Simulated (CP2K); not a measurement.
# Inner-shell spectrum of 3-cyanopyridine, part 2 of 2

Wanted: line positions and strengths at the N K edge of 3-cyanopyridine.

CP2K 2026.2; core excitations of 3-cyanopyridine by linear-response TDDFT with core-valence separation.

So far. Step 2 (Relaxing the start structure): The optimisation converged. Bond lengths (Å): N1–C2 1.167, C2–C3 1.429, C3–C4 1.405, C3–C8 1.411, C4–C5 1.391, C5–C6 1.398, C6–N7 1.346, N7–C8 1.338, C–H 1.089 to 1.092.

## (4) GW2X correction, N K edge

Level of this step: core excitations by linear-response TDDFT with core-valence separation, all-electron GAPW, PBEh(45%), GW2X correction of the core level (CP2K).

Changed: GW2X switched on. The orbitals of the earlier run with this functional and basis are copied in, so most of the SCF is skipped.

run.inp

```
&GLOBAL
  PROJECT mol
  RUN_TYPE ENERGY
  PRINT_LEVEL LOW
  PREFERRED_DIAG_LIBRARY SCALAPACK
&END GLOBAL
&FORCE_EVAL
  &DFT
    BASIS_SET_FILE_NAME EMSL_BASIS_SETS
    POTENTIAL_FILE_NAME POTENTIAL
    AUTO_BASIS RI_XAS MEDIUM
    CHARGE 0
    &MGRID
      CUTOFF 300
      REL_CUTOFF 50
      NGRIDS 5
    &END MGRID
    &QS
      METHOD GAPW
    &END QS
    &POISSON
      PERIODIC NONE
      PSOLVER WAVELET
    &END POISSON
    &SCF
      SCF_GUESS RESTART
      EPS_SCF 1.0E-07
      MAX_SCF 60
    &END SCF
    &XC
      &XC_FUNCTIONAL
        &HYB_GGA_XC_PBEH
          _BETA 0.45
        &END HYB_GGA_XC_PBEH
      &END XC_FUNCTIONAL
      &HF
        FRACTION 0.45
        &MEMORY
          MAX_MEMORY 6000
        &END MEMORY
      &END HF
    &END XC
    &XAS_TDP
      &DONOR_STATES
        DEFINE_EXCITED BY_INDEX
        ATOM_LIST 1 7
        STATE_TYPES 1s 1s
        N_SEARCH 8
        LOCALIZE
      &END DONOR_STATES
      TAMM_DANCOFF T
      N_EXCITED 30
      GRID N 150 200
      &KERNEL
        RI_REGION 3
        &XC_FUNCTIONAL
          &HYB_GGA_XC_PBEH
            _BETA 0.45
          &END HYB_GGA_XC_PBEH
        &END XC_FUNCTIONAL
        &EXACT_EXCHANGE
          FRACTION 0.45
        &END EXACT_EXCHANGE
      &END KERNEL
      &GW2X
      &END GW2X
    &END XAS_TDP
    &LOCALIZE
    &END LOCALIZE
  &END DFT
  &SUBSYS
    &CELL
      ABC 15 15 15
      PERIODIC NONE
    &END CELL
    &TOPOLOGY
      &CENTER_COORDINATES
      &END CENTER_COORDINATES
    &END TOPOLOGY
    &COORD
      N     3.506115    0.439099   -0.080547
      C     2.353562    0.257720   -0.050741
      C     0.943872    0.026522   -0.018018
      C     0.031349    1.094964    0.009731
      C    -1.328434    0.801108    0.037789
      C    -1.729194   -0.538571    0.033843
      N    -0.869951   -1.574584    0.006338
      C     0.437183   -1.289955   -0.017783
      H     0.390711    2.122905    0.006500
      H    -2.071390    1.597138    0.060711
      H    -2.789626   -0.799221    0.053422
      H     1.125804   -2.137125   -0.041245
    &END COORD
    &KIND N
      BASIS_SET aug-cc-pVDZ
      POTENTIAL ALL
    &END KIND
    &KIND C
      BASIS_SET aug-cc-pVDZ
      POTENTIAL ALL
    &END KIND
    &KIND H
      BASIS_SET aug-cc-pVDZ
      POTENTIAL ALL
    &END KIND
  &END SUBSYS
&END FORCE_EVAL
```

On the command line:

```sh
$ OMP_NUM_THREADS=2 cp2k.psmp -i run.inp -o run.out
```

Numbers of over 12 decimals in the logs are rounded to 6 here.

The program printed:

```text
 [... SCF ...]
 Total energy:                                              -340.183833
 [...]
  # Start of calculations for donor state of type 1s for atom   1 of kind N
    The following localized MO(s) have been associated with the donor state(s)
    based on the overlap with the components of a minimal STO basis:
                                             Spin   MO index     overlap(sum)
                                                1          2          0.99268
    The next best overlap for spin 1 is 0.00000 for MO with index    1
    Mulliken population analysis retricted to the associated MO(s) yields:
                                                  Spin  MO index     charge
                                                     1         2      0.993
    - GW2X correction for donor MO with spin  1 and MO index    2:
                             iteration                convergence (eV)
                                     1                       13.327962
                                     2                        4.071835
                                     3                        0.125768
                                     4                        0.000096
      Final GW2X shift for this donor MO (eV):   5.290030
    Calculations done:
    First singlet XAS excitation energy (eV):                400.469273
    Ionization potentials for XPS (GW2X):                    406.320095
  # Start of calculations for donor state of type 1s for atom   7 of kind N
    The following localized MO(s) have been associated with the donor state(s)
    based on the overlap with the components of a minimal STO basis:
                                             Spin   MO index     overlap(sum)
                                                1          1          0.99184
    The next best overlap for spin 1 is 0.00000 for MO with index    1
    Mulliken population analysis retricted to the associated MO(s) yields:
                                                  Spin  MO index     charge
                                                     1         1      0.992
    - GW2X correction for donor MO with spin  1 and MO index    1:
                             iteration                convergence (eV)
                                     1                       13.823290
                                     2                        4.015889
                                     3                        0.111520
                                     4                        0.000070
      Final GW2X shift for this donor MO (eV):   4.837420
    Calculations done:
    First singlet XAS excitation energy (eV):                399.656559
    Ionization potentials for XPS (GW2X):                    406.216371
  !===========================================================================!
  !     End of TDDFPT driven X-rays absorption spectroscopy calculations      !
  !===========================================================================!
 ENERGY| Total FORCE_EVAL ( QS ) energy [hartree]           -338.445587
```

It took 33 s on 2 threads of Arm Neoverse V2, shared host; peak memory 3.1 GiB.

The closing ENERGY line (-338.446 Ha) differs from the SCF total energy (-340.184 Ha); it is printed after the GW2X step and isn't used here.

Against PBEh(45%) in aug-cc-pVDZ, the leading lines move by +5.29 eV (N1, to 400.47) and +4.84 eV (N7, to 399.66).

```csv
atom,GW2X shift (eV),core ionisation energy (eV),leading line (eV),term value (eV)
N1,5.29,406.32,400.47,5.85
N7,4.84,406.22,399.66,6.56
```

## (5) Another basis, N K edge

Changed: basis from aug-cc-pVDZ to pc-2.

run.inp

```
&GLOBAL
  PROJECT mol
  RUN_TYPE ENERGY
  PRINT_LEVEL LOW
  PREFERRED_DIAG_LIBRARY SCALAPACK
&END GLOBAL
&FORCE_EVAL
  &DFT
    BASIS_SET_FILE_NAME EMSL_BASIS_SETS
    POTENTIAL_FILE_NAME POTENTIAL
    AUTO_BASIS RI_XAS MEDIUM
    CHARGE 0
    &MGRID
      CUTOFF 300
      REL_CUTOFF 50
      NGRIDS 5
    &END MGRID
    &QS
      METHOD GAPW
    &END QS
    &POISSON
      PERIODIC NONE
      PSOLVER WAVELET
    &END POISSON
    &SCF
      SCF_GUESS ATOMIC
      EPS_SCF 1.0E-07
      MAX_SCF 60
    &END SCF
    &XC
      &XC_FUNCTIONAL
        &HYB_GGA_XC_PBEH
          _BETA 0.45
        &END HYB_GGA_XC_PBEH
      &END XC_FUNCTIONAL
      &HF
        FRACTION 0.45
        &MEMORY
          MAX_MEMORY 6000
        &END MEMORY
      &END HF
    &END XC
    &XAS_TDP
      &DONOR_STATES
        DEFINE_EXCITED BY_INDEX
        ATOM_LIST 1 7
        STATE_TYPES 1s 1s
        N_SEARCH 8
        LOCALIZE
      &END DONOR_STATES
      TAMM_DANCOFF T
      N_EXCITED 30
      GRID N 150 200
      &KERNEL
        RI_REGION 3
        &XC_FUNCTIONAL
          &HYB_GGA_XC_PBEH
            _BETA 0.45
          &END HYB_GGA_XC_PBEH
        &END XC_FUNCTIONAL
        &EXACT_EXCHANGE
          FRACTION 0.45
        &END EXACT_EXCHANGE
      &END KERNEL
    &END XAS_TDP
    &LOCALIZE
    &END LOCALIZE
  &END DFT
  &SUBSYS
    &CELL
      ABC 15 15 15
      PERIODIC NONE
    &END CELL
    &TOPOLOGY
      &CENTER_COORDINATES
      &END CENTER_COORDINATES
    &END TOPOLOGY
    &COORD
      N     3.506115    0.439099   -0.080547
      C     2.353562    0.257720   -0.050741
      C     0.943872    0.026522   -0.018018
      C     0.031349    1.094964    0.009731
      C    -1.328434    0.801108    0.037789
      C    -1.729194   -0.538571    0.033843
      N    -0.869951   -1.574584    0.006338
      C     0.437183   -1.289955   -0.017783
      H     0.390711    2.122905    0.006500
      H    -2.071390    1.597138    0.060711
      H    -2.789626   -0.799221    0.053422
      H     1.125804   -2.137125   -0.041245
    &END COORD
    &KIND N
      BASIS_SET pc-2
      POTENTIAL ALL
    &END KIND
    &KIND C
      BASIS_SET pc-2
      POTENTIAL ALL
    &END KIND
    &KIND H
      BASIS_SET pc-2
      POTENTIAL ALL
    &END KIND
  &END SUBSYS
&END FORCE_EVAL
```

The program printed:

```text
 [... SCF ...]
 Total energy:                                              -340.258637
 [...]
  # Start of calculations for donor state of type 1s for atom   1 of kind N
    The following localized MO(s) have been associated with the donor state(s)
    based on the overlap with the components of a minimal STO basis:
                                             Spin   MO index     overlap(sum)
                                                1          2          0.99872
[...]
Mulliken population analysis retricted to the associated MO(s) yields:
                                                  Spin  MO index     charge
                                                     1         1      0.999
    Calculations done:
    First singlet XAS excitation energy (eV):                394.363319
  !===========================================================================!
  !     End of TDDFPT driven X-rays absorption spectroscopy calculations      !
  !===========================================================================!
 ENERGY| Total FORCE_EVAL ( QS ) energy [hartree]           -340.258637
```

It took 2.3 min on 2 threads; peak memory 4.7 GiB.

Against PBEh(45%) in aug-cc-pVDZ, the leading lines move by -0.49 eV (N1, to 394.69) and -0.46 eV (N7, to 394.36); the strength of N1's goes from 0.0464 to 0.0491.

```csv
atom,energy (eV),states,"strength, one atom"
N1 (bonded to C),394.69,1,0.0491
,395.15,1,0.0595
,399.38,1,0.0019
,399.41,1,0.0091
N7 (bonded to 2 C),394.36,1,0.0545
,400.29,1,0.0052
,400.41,1,0.0077
,400.87,1,0.0033
```

## (6) The N K edge level by level

```csv
level,exact exchange (%),N1 (eV),N7 (eV)
PBEh(45%),45,395.18,394.82
PBEh(45%) + GW2X,45,400.47,399.66
```

Leading lines.

## (7) Summary of results

```yaml
n_1s_ionisation_energy_pbeh_45_gw2x: N1 406.32 and N7 406.22 eV
n_k_edge_leading_lines_pbeh_45_gw2x: N1 400.47 eV and N7 399.66 eV
```

At PBEh(45%) + GW2X the leading lines run from N7 (bonded to 2 C) to N1 (bonded to C) over 0.81 eV. Not shown: BHandHLYP at the N K edge, which gave a spurious low root or one that runs against the share of exact exchange. Lines are vertical, at one geometry, with no vibrational structure. GW2X ionisation energies and lines can be off by 1 to 2 eV either way, and a good line position may hide errors that cancel. These values hold no scalar relativity, about 0.2 eV for N 1s. Rydberg lines, and the discretised continuum above threshold, depend on the basis and the box.

[Banner, clock and machine lines of the logs are left out without a mark of their own.]

[Logs are printed without paths, hosts, clocks, repeated set-up lines and the standing remarks that a program may print on its own settings, such as how far it seeks lower states.]

[Hosts, paths, dates, database ids (printed as entryN), source tags and the programs' standing remarks are cut or masked in the printed files.]
